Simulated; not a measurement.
# Scatterers in a Rh chain started as a strip of triangles, part 2 of 4

Aim: how strongly do single defects scatter electrons in this chain?

DFT PBE, plane waves, PAW; relaxation of a chain's period (the session's first sound run).

So far. Step 2 (Relaxing the period): The cell's length comes to 2.551 Å with an absolute moment of 2.82 μB a cell.

**3. Bands of the perfect wire**

This step: DFT PBE, plane waves, PAW; channels and complex bands of a perfect chain.

At the relaxed period the Bloch states of the perfect chain are found at each energy: those that move forward count the open channels, and those that decay describe how a disturbance dies away inside the wire itself. An energy step of 0.035 eV is under the 0.039 eV that the program asks for its thermal average at 300 K.

Contents of input.yaml:

```yaml
crystal:
  lattice:
    - [9.0, 0.0, 0.0]
    - [0.0, 7.5, 0.0]
    - [0.0, 0.0, 2.5508509879]
  atoms:
    - { symbol: Rh, position: [0.3815829, 0.5, 0.0], spin: 1.17 }
    - { symbol: Rh, position: [0.6184171, 0.5, 0.5], spin: 1.17 }
magnetization:
  spin_polarized: true
kpoints:
  mp_grid: { grid: [1, 1, 32] }
scf:
  occupations: { method: fermi_dirac, width: 0.05 }
hamiltonian:
  xc: pbe
output:
  transmission:
    e_range: [-2, 2]
    de: 0.035
    kmesh: [1, 1]
    reduced_basis: true
    leads: [[0, 0]]
```

Run with:

```console
> dft run input.yaml --threads 4 --pin off --max-ram 8192MiB --backend cpu --events-out ev --progress --plain --runs-dir out
```

Numbers of over 12 decimals in the logs are rounded to 6 here.

Log:

```text
[...]
Crystal: 2 atoms, lattice volume = 172.182 Å³
Basis set: ecut = 420 eV, 3375 PW (Γ)
Bands: 23, of which v1, the nominal top of the filled ones, is band 17 counted from 1 (16 counted from 0)
Symmetry: 8 space group operations
[...]
k-points: 17 of 32
[...]
Starting moments: Σ|m| = 2.34 μB on 2 of 2 sites
[...]
SCF iter   1: F=—  HF=-12801.451061 eV  |F-HF|=—  |Δ(HF+E_count)|=         —  Δρ=1.76e-2 (↑1.34e-2 ↓1.76e-2)  dr2=2.42e0  dr2_m=6.49e-2  M=2.558 μB ∫|m|=2.561 μB  β_m=0.30  ethr=3.10e-3  ⟨swp⟩=6.1  Hψ=3609  notcnv=0
[...]
SCF iter  10: F=-12800.751731 eV  HF=-12800.751731 eV  |F-HF|=7.75e-10  |Δ(HF+E_count)|=   5.12e-9  Δρ=7.78e-7 (↑5.26e-7 ↓7.78e-7)  dr2=8.76e-10  dr2_m=3.39e-10  M=2.789 μB ∫|m|=2.811 μB  ethr=7.71e-11  ⟨swp⟩=3.3  Hψ=2573  notcnv=0
SCF 1 converged in 10 iterations: F = -12800.751731 eV  dr2 = 8.76e-10
[...]
transmission: 8 of 48 steps passed
transmission: 12 of 48 steps passed
[...]
transmission: 48 of 48 steps passed
SCF converged after 10 iterations
Magnetization: 2.7885 μB (18.3943 up, 15.6057 down)
Absolute magnetization: 2.8111 μB (∫|ρ↑−ρ↓|, with the PAW one-centre terms)
[...]
Per-site moments (μB) at R_I (Å): [(1.169293, 1.024632), (1.169293, 1.024632)]
Free energy (F): -12800.751731 eV
[...]
Internal energy: -12800.711831 eV  (E = F + TS)
E sigma→0 (E₀):  -12800.731781 eV
Entropy (-TS):   -0.039900 eV (-19.950 meV/atom)
Fermi energy:    -0.309961 eV
[...]
--- Band table (eV; the first three rows and the last of 34) ---
  k-point 0 ↑: bands = [... 13 lower, -2.0938, -1.5562, -1.4326, -0.7957, -0.3184, -0.2138, 0.3936, 1.8202, ... 2 higher]
  k-point 1 ↑: bands = [... 13 lower, -2.1564, -1.5318, -1.4533, -0.8060, -0.3790, -0.1673, 0.3060, 1.8855, ... 2 higher]
  k-point 2 ↑: bands = [... 13 lower, -2.2560, -1.5176, -1.4807, -0.8318, -0.5413, -0.0372, 0.0898, 2.0631, ... 2 higher]
  k-point 16 ↓: bands = [... 13 lower, -0.4275, -0.3041, -0.3041, 0.3873, 0.3873, 4.4264, 4.4264, 7.3785, ... 2 higher]
--- Transmission ---
  basis      : 595 plane waves across, 4 finite elements along
  points     : 1, standing for a mesh of 1 x 1
  filling    : by the input's occupations and mesh, since the crystals that have channels conduct as metals do. If one of these is a semiconductor, that mesh has misplaced its level
  energies   : 115 from -2.000000 to 1.990000 eV about the Fermi level, 0.035000 eV apart; the leads are filled to 0.000000 eV, and channels, transmission and decay are at -0.005000 eV
  crystal 0  : Rh2, at the sites [0, 0], period 2.5509 Å: whole cells are its period
    offset         : up to 0.0000 Å between an atom of the period and one for which it stands
    filled         : 4.3 meV under the level at which it is neutral
    channels       : 2.000000e0 up, 6.000000e0 down
    conductance    : 4.8450e14 S/m² at 300 K; may be off by some 0.0 % by where its bands' edges are placed, 0.5 % from the distance to neutral
```

It took 34 s on 4 threads of Intel Xeon 6975P-C (Granite Rapids), shared host; peak memory 0.85 GiB; 2 min of CPU time.

This step gave:

```yaml
energy_at_zero_smearing: -12800.7318 eV
total_moment: 2.789 μB
absolute_moment: 2.811 μB
channels_at_the_energy_nearest_the_fermi_level_spin_up: 2
channels_at_the_energy_nearest_the_fermi_level_spin_down: 6
conductance_of_the_lead_as_this_run_defines_it: 4.221 G₀
band_gap: 0 eV
```

Open channels of the lead against energy, zero at the Fermi level:

```csv
energy (eV),spin up,spin down
-2.00,4,3
-1.90,5,4
-1.79,5,4
-1.69,4,4
-1.58,6,4
-1.48,6,4
-1.37,6,4
-1.23,7,5
-1.12,7,5
-1.02,6,4
-0.92,6,4
-0.81,6,4
-0.70,6,4
-0.60,6,6
-0.49,6,6
-0.39,5,6
-0.28,5,7
-0.18,5,7
-0.07,3,6
-0.01,2,6
0.07,2,6
0.17,3,6
0.28,3,6
0.38,3,6
0.48,3,6
0.59,3,5
0.69,3,5
0.80,2,4
0.91,2,4
1.01,2,4
1.11,2,3
1.22,2,3
1.36,2,3
1.47,2,3
1.57,2,2
1.68,2,2
1.78,2,2
1.89,2,2
1.99,2,2
```

Spin up; the slowest values at each energy, most degenerate partners merged, listed up to 1.5 1/Å. Im kz of the slowest decaying states against energy, zero at the Fermi level:

```csv
energy (eV),decay 1 (Å⁻¹),decay 2 (Å⁻¹),decay 3 (Å⁻¹),decay 4 (Å⁻¹)
-2.000,0.0415,0.237,0.354,0.811
-1.790,0.161,0.335,0.739,1.07
-1.615,0.110,0.310,0.666,1.02
-1.405,0.127,0.277,0.556,0.947
-1.195,0.241,0.413,0.856,1.18
-0.985,0.192,0.214,0.309,0.717
-0.810,0.120,0.278,0.446,1.13
-0.600,0.252,0.357,0.383,1.11
-0.390,0.198,0.221,0.501,0.579
-0.215,0.184,0.286,0.582,0.671
-0.005,0.0184,0.110,0.171,0.343
0.205,0.134,0.259,0.382,0.715
0.415,0.177,0.319,0.413,0.763
0.590,0.199,0.358,0.433,0.798
0.800,0.0757,0.214,0.398,0.454
1.010,0.125,0.220,0.433,0.471
1.185,0.145,0.218,0.458,0.483
1.395,0.156,0.208,0.485,0.495
1.605,0.156,0.188,0.505,0.510
1.815,0.144,0.155,0.512,0.532
```

Spin down; the slowest values at each energy, most degenerate partners merged, listed up to 1.5 1/Å. Im kz of the slowest decaying states against energy, zero at the Fermi level:

| energy (eV) | decay 1 (Å⁻¹) | decay 2 (Å⁻¹) | decay 3 (Å⁻¹) | decay 4 (Å⁻¹) |
| --- | --- | --- | --- | --- |
| -2.0000 | 0.216 | 0.233 | 0.297 | 0.550 |
| -1.7550 | 0.285 | 0.304 | 0.436 | 0.927 |
| -1.5100 | 0.282 | 0.299 | 0.353 | 0.872 |
| -1.2650 | 0.283 | 0.361 | 0.808 | 1.14 |
| -0.9850 | 0.0643 | 0.226 | 0.344 | 0.720 |
| -0.7400 | 0.106 | 0.141 | 0.314 | 0.622 |
| -0.4950 | 0.150 | 0.274 | 0.489 | 0.948 |
| -0.2500 | 0.221 | 0.317 | 0.856 | 1.08 |
| -0.0050 | 0.136 | 0.185 | 0.244 | 0.721 |
| 0.2400 | 0.206 | 0.233 | 0.423 | 1.02 |
| 0.4850 | 0.150 | 0.395 | 0.442 | 0.987 |
| 0.7650 | 0.0859 | 0.266 | 0.571 | 0.610 |
| 1.0100 | 0.221 | 0.333 | 0.650 | 0.709 |
| 1.2550 | 0.111 | 0.294 | 0.375 | 0.712 |
| 1.5000 | 0.144 | 0.347 | 0.406 | 0.762 |
| 1.7450 | 0.0817 | 0.152 | 0.390 | 0.430 |

By hand: the program gives 4.8450 × 10^14 S/m² over the cell's cross-section of 67.50 Å² = 6.750 × 10^-19 m², so one cell conducts 3.270 × 10^-4 S. Divided by G0 = 2e²/h = 7.748 × 10^-5 S this is 4.22 G0, a resistance of 3.06 kΩ.

At the computed energy nearest the Fermi level there are 2 spin-up and 6 spin-down channels, and the thermal average gives 4.22 G₀.

**4. Relaxation of the scattering region**

This step: DFT PBE, plane waves, PAW; relaxation of a junction in a chain, ends held.

System of this step: Rh chain started as a strip of triangles, one Rh replaced by Pt. The cell holds 18 atoms: 17 Rh and 1 Pt. Its edges and angles: a = 9.000 Å, b = 7.500 Å, c = 22.958 Å, α = 90.0°, β = 90.0°, γ = 90.0°. Regions: held atoms, 12 atoms (12 Rh); free atoms, 6 atoms (5 Rh and 1 Pt). Vacuum lies along a and b. The structure's axis is c.

6 atoms at the defect are free to relax, while 12 stay where the perfect chain has them, so that the ends still repeat as a lead.

Contents of input.yaml:

```yaml
crystal:
  lattice:
    - [9.0, 0.0, 0.0]
    - [0.0, 7.5, 0.0]
    - [0.0, 0.0, 22.9576588908]
  atoms:
    - { symbol: Rh, position: [0.3815829, 0.5, 0.0], spin: 1.17 }
    - { symbol: Rh, position: [0.6184171, 0.5, 0.055555556], spin: 1.17 }
    - { symbol: Rh, position: [0.3815829, 0.5, 0.111111111], spin: 1.17 }
    - { symbol: Rh, position: [0.6184171, 0.5, 0.166666667], spin: 1.17 }
    - { symbol: Rh, position: [0.3815829, 0.5, 0.222222222], spin: 1.17 }
    - { symbol: Rh, position: [0.6184171, 0.5, 0.277777778], spin: 1.17 }
    - { symbol: Rh, position: [0.3815829, 0.5, 0.333333333], spin: 1.17 }
    - { symbol: Rh, position: [0.6184171, 0.5, 0.388888889], spin: 1.17 }
    - { symbol: Pt, position: [0.3815829, 0.5, 0.444444444], spin: 0.6 }
    - { symbol: Rh, position: [0.6184171, 0.5, 0.5], spin: 1.17 }
    - { symbol: Rh, position: [0.3815829, 0.5, 0.555555556], spin: 1.17 }
    - { symbol: Rh, position: [0.6184171, 0.5, 0.611111111], spin: 1.17 }
    - { symbol: Rh, position: [0.3815829, 0.5, 0.666666667], spin: 1.17 }
    - { symbol: Rh, position: [0.6184171, 0.5, 0.722222222], spin: 1.17 }
    - { symbol: Rh, position: [0.3815829, 0.5, 0.777777778], spin: 1.17 }
    - { symbol: Rh, position: [0.6184171, 0.5, 0.833333333], spin: 1.17 }
    - { symbol: Rh, position: [0.3815829, 0.5, 0.888888889], spin: 1.17 }
    - { symbol: Rh, position: [0.6184171, 0.5, 0.944444444], spin: 1.17 }
magnetization:
  spin_polarized: true
kpoints:
  mp_grid: { grid: [1, 1, 3] }
scf:
  occupations: { method: fermi_dirac, width: 0.05 }
hamiltonian:
  xc: pbe
relax:
  constraints: [{ sites: [0, 1, 2, 3, 4, 5, 12, 13, 14, 15, 16, 17] }]
  f_tol: 0.03
  max_steps: 40
```

Log:

```text
Warning: crystal.symmetry: narrowed to the stabiliser of the relax constraints — unitary ops 4 → 2; lowered at sites 5, 11 (the operations that carried what is held of a site onto what its image site leaves free; the constrained walk keeps no symmetry that its constraints do not admit)
[...]
Crystal: 18 atoms, lattice volume = 1549.642 Å³
Basis set: ecut = 420 eV, 30299 PW (Γ), exchange–correlation on 128×108×320 points (8 copies of the dense FFT grid, shifted against one another)
Bands: 197, of which v1, the nominal top of the filled ones, is band 154 counted from 1 (153 counted from 0)
Symmetry: 2 space group operations
k-points: 2 of 3 (time reversal used)
[...]
Starting moments: Σ|m| = 20.49 μB on 18 of 18 sites
[...]
SCF iter   1: F=—  HF=-121333.421178 eV  |F-HF|=—  |Δ(HF+E_count)|=         —  Δρ=1.71e-2 (↑1.42e-2 ↓1.71e-2)  dr2=2.16e1  dr2_m=4.49e-1  M=21.287 μB ∫|m|=21.314 μB  β_m=0.30  ethr=3.10e-3  ⟨swp⟩=7.0  Hψ=2926  notcnv=0  defer=38
[...]
SCF iter  11: F=-121327.507801 eV  HF=-121327.507806 eV  |F-HF|=4.73e-6  |Δ(HF+E_count)|=   1.38e-6  Δρ=1.59e-5 (↑5.49e-6 ↓1.59e-5)  dr2=6.58e-6  dr2_m=9.45e-7  M=24.017 μB ∫|m|=24.247 μB  ethr=2.88e-9  ⟨swp⟩=1.8  Hψ=2222  notcnv=0
SCF 1 converged in 11 iterations: F = -121327.507801 eV  dr2 = 6.58e-6
[...]
relax step   1: F+E_penalty+E_count = -121327.50780078 eV  Δ(F+E_penalty+E_count) = +0.000e0 eV  max|allowed force component| = 7.146e-1 eV/Å  Δτ_max = 0.0000 Å  (11 SCF iters, dr2 threshold 2.25e-5 eV, accepted)
[...]
SCF iter   6: F=-121327.536160 eV  HF=-121327.536178 eV  |F-HF|=1.82e-5  |Δ(HF+E_count)|=   3.58e-6  Δρ=2.07e-5 (↑6.65e-6 ↓2.07e-5)  dr2=2.10e-5  dr2_m=1.78e-6  M=24.075 μB ∫|m|=24.302 μB  ethr=5.95e-9  ⟨swp⟩=2.0  Hψ=2227  notcnv=0
SCF 2 converged in 6 iterations: F = -121327.536160 eV  dr2 = 2.10e-5
relax step   2: F+E_penalty+E_count = -121327.53615961 eV  Δ(F+E_penalty+E_count) = -2.836e-2 eV  max|allowed force component| = 7.822e-2 eV/Å  Δτ_max = 0.0760 Å  (6 SCF iters, dr2 threshold 3.19e-5 eV, accepted)
SCF iter   1: F=—  HF=-121327.538378 eV  |F-HF|=—  |Δ(HF+E_count)|=         —  Δρ=4.85e-4 (↑3.18e-4 ↓4.85e-4)  dr2=3.18e-3  dr2_m=9.71e-4  M=24.080 μB ∫|m|=24.307 μB  β_m=0.65  ethr=1.80e-5  ⟨swp⟩=3.8  Hψ=1534  notcnv=0  defer=83
[...]
SCF iter   9: F=-121327.537980 eV  HF=-121327.537980 eV  |F-HF|=2.64e-8  |Δ(HF+E_count)|=   2.40e-9  Δρ=1.07e-6 (↑3.00e-7 ↓1.07e-6)  dr2=3.23e-8  dr2_m=4.76e-9  M=24.088 μB ∫|m|=24.315 μB  ethr=2.54e-11  ⟨swp⟩=2.0  Hψ=2328  notcnv=0
SCF 3 converged in 9 iterations: F = -121327.537980 eV  dr2 = 3.23e-8
relax step   3: F+E_penalty+E_count = -121327.53797978 eV  Δ(F+E_penalty+E_count) = -1.820e-3 eV  max|allowed force component| = 2.945e-2 eV/Å  Δτ_max = 0.0223 Å  (9 SCF iters, accepted)
SCF iter   1: F=—  HF=-121327.538764 eV  |F-HF|=—  |Δ(HF+E_count)|=         —  Δρ=6.98e-4 (↑4.64e-4 ↓6.98e-4)  dr2=6.46e-3  dr2_m=2.00e-3  M=24.094 μB ∫|m|=24.322 μB  β_m=0.65  ethr=2.19e-5  ⟨swp⟩=4.0  Hψ=1844  notcnv=0  defer=83
[...]
SCF iter   9: F=-121327.538786 eV  HF=-121327.538786 eV  |F-HF|=1.64e-8  |Δ(HF+E_count)|=   3.16e-9  Δρ=9.84e-7 (↑3.47e-7 ↓9.84e-7)  dr2=2.23e-8  dr2_m=4.04e-9  M=24.103 μB ∫|m|=24.331 μB  ethr=2.81e-11  ⟨swp⟩=1.8  Hψ=2262  notcnv=0
SCF 4 converged in 9 iterations: F = -121327.538786 eV  dr2 = 2.23e-8
relax step   4: F+E_penalty+E_count = -121327.53878553 eV  Δ(F+E_penalty+E_count) = -8.058e-4 eV  max|allowed force component| = 7.516e-3 eV/Å  Δτ_max = 0.0314 Å  (9 SCF iters, accepted)
SCF converged after 9 iterations
Magnetization: 24.1026 μB (165.5513 up, 141.4487 down)
Absolute magnetization: 24.3309 μB (∫|ρ↑−ρ↓|, with the PAW one-centre terms)
[...]
Per-site moments (μB) at R_I (Å): [(1.172322, 1.024632), (1.170813, 1.024632), (1.158621, 1.024632), (1.145814, 1.024632), (1.185130, 1.024632), (1.182934, 1.024632), (1.136468, 1.021750), (1.145317, 1.021750), (0.513919, 1.048179), (1.147350, 1.022895), (1.131438, 1.022895), (1.181093, 1.020833), (1.182634, 1.020833), (1.143451, 1.024632), (1.160524, 1.024632), (1.172470, 1.024632), (1.173153, 1.024632), (1.173169, 1.024632)]
Free energy (F): -121327.538786 eV
[...]
Internal energy: -121327.161076 eV  (E = F + TS)
E sigma→0 (E₀):  -121327.349931 eV
Entropy (-TS):   -0.377709 eV (-20.984 meV/atom)
Fermi energy:    -0.329232 eV
[...]
--- Forces (eV/Å), atoms counted from 1 ---
  atom   1  Rh    -0.03351708     0.00000000     0.00197312
  atom   2  Rh     0.03125280     0.00000000    -0.02282818
  atom   3  Rh    -0.02425949     0.00000000     0.00541025
  atom   4  Rh     0.05344751     0.00000000    -0.02480196
  atom   5  Rh     0.00545798     0.00000000     0.05792511
  atom   6  Rh    -0.06265256     0.00000000     0.03519059
  atom   7  Rh    -0.00210186     0.00000000    -0.00751626
  atom   8  Rh     0.00440313     0.00000000     0.00606119
  atom   9  Pt     0.00002157     0.00000000    -0.00093632
  atom  10  Rh     0.00296681     0.00000000    -0.00541408
  atom  11  Rh    -0.00401015     0.00000000     0.00692346
  atom  12  Rh     0.00109950     0.00000000    -0.00211223
  atom  13  Rh    -0.03985050     0.00000000    -0.05292222
  atom  14  Rh     0.05192767     0.00000000    -0.00584463
  atom  15  Rh    -0.02399337     0.00000000    -0.00876182
  atom  16  Rh     0.03170563     0.00000000     0.02151739
  atom  17  Rh    -0.03539487     0.00000000    -0.00656793
  atom  18  Rh     0.04344668     0.00000000     0.00269934
  max |Σ_I F_I| component: 5.06e-5 eV/Å
--- Relaxed structure (4 steps of the walk, 4 accepted, 0 SCFs on fresh bases) ---
  F+E_penalty+E_count = -121327.53878553 eV   max|allowed force component| = 7.516e-3 eV/Å
  atoms:
    - { symbol: Rh, position: [0.3815829, 0.5, -5.555553914281407e-11] }
    - { symbol: Rh, position: [0.6184171, 0.5, 0.055556] }
    - { symbol: Rh, position: [0.3815829, 0.5, 0.111111] }
    - { symbol: Rh, position: [0.6184171, 0.5, 0.166667] }
    - { symbol: Rh, position: [0.3815829, 0.5, 0.222222] }
    - { symbol: Rh, position: [0.6184171, 0.5, 0.277778] }
    - { symbol: Rh, position: [0.377082, 0.5, 0.332202] }
    - { symbol: Rh, position: [0.611779, 0.5, 0.388553] }
    - { symbol: Pt, position: [0.367354, 0.5, 0.444246] }
    - { symbol: Rh, position: [0.611015, 0.5, 0.500162] }
    - { symbol: Rh, position: [0.375736, 0.5, 0.556372] }
    - { symbol: Rh, position: [0.616619, 0.5, 0.610719] }
    - { symbol: Rh, position: [0.3815829, 0.5, 0.666667] }
    - { symbol: Rh, position: [0.6184171, 0.5, 0.722222] }
    - { symbol: Rh, position: [0.3815829, 0.5, 0.777778] }
    - { symbol: Rh, position: [0.6184171, 0.5, 0.833333] }
    - { symbol: Rh, position: [0.3815829, 0.5, 0.888889] }
    - { symbol: Rh, position: [0.6184171, 0.5, 0.944444] }
```

Elapsed: 81 s, on 4 threads; peak memory 4.4 GiB; 4.2 min of CPU time.

The steps of the relaxation:

```
step  energy less that of the first step (eV)  largest force component (eV/Å)
   1                                   0.0000                          0.7146
   2                                  -0.0284                          0.0782
   3                                  -0.0302                          0.0294
   4                                  -0.0310                          0.0075
```

The atoms that moved most (Å):

| atom | dx | dy | dz | length |
| --- | --- | --- | --- | --- |
| Pt9 | -0.128 | 0.000 | -0.005 | 0.128 |
| Rh10 | -0.067 | 0.000 | 0.004 | 0.067 |
| Rh8 | -0.060 | 0.000 | -0.008 | 0.060 |
| Rh11 | -0.053 | 0.000 | 0.019 | 0.056 |
| Rh7 | -0.041 | 0.000 | -0.026 | 0.048 |
| Rh12 | -0.016 | 0.000 | -0.009 | 0.019 |

This step gave:

- energy at zero smearing: -121327.3499 eV
- total moment: 24.10 μB
- absolute moment: 24.33 μB

Site moment by atom:

```csv
atom,site moment (μB)
Rh1,1.17
Rh2,1.17
Rh3,1.16
Rh4,1.15
Rh5,1.19
Rh6,1.18
Rh7,1.14
Rh8,1.15
Pt9,0.51
Rh10,1.15
Rh11,1.13
Rh12,1.18
Rh13,1.18
Rh14,1.14
Rh15,1.16
Rh16,1.17
Rh17,1.17
Rh18,1.17
```

The largest force component on a free atom ends at 0.008 eV/Å, under the limit of 0.03. Pt ends nearest to Rh at 2.54 Å, Rh at 2.54 Å, Rh at 2.57 Å and Rh at 2.58 Å; its sphere holds +0.51 μB.

[end of part 2 of 4]

[Logs are printed without paths, hosts, clocks, repeated set-up lines and the standing remarks that a program may print on its own settings, such as how far it seeks lower states.]

[Hosts, paths, dates, database ids (printed as entryN), source tags and the programs' standing remarks are cut or masked in the printed files.]
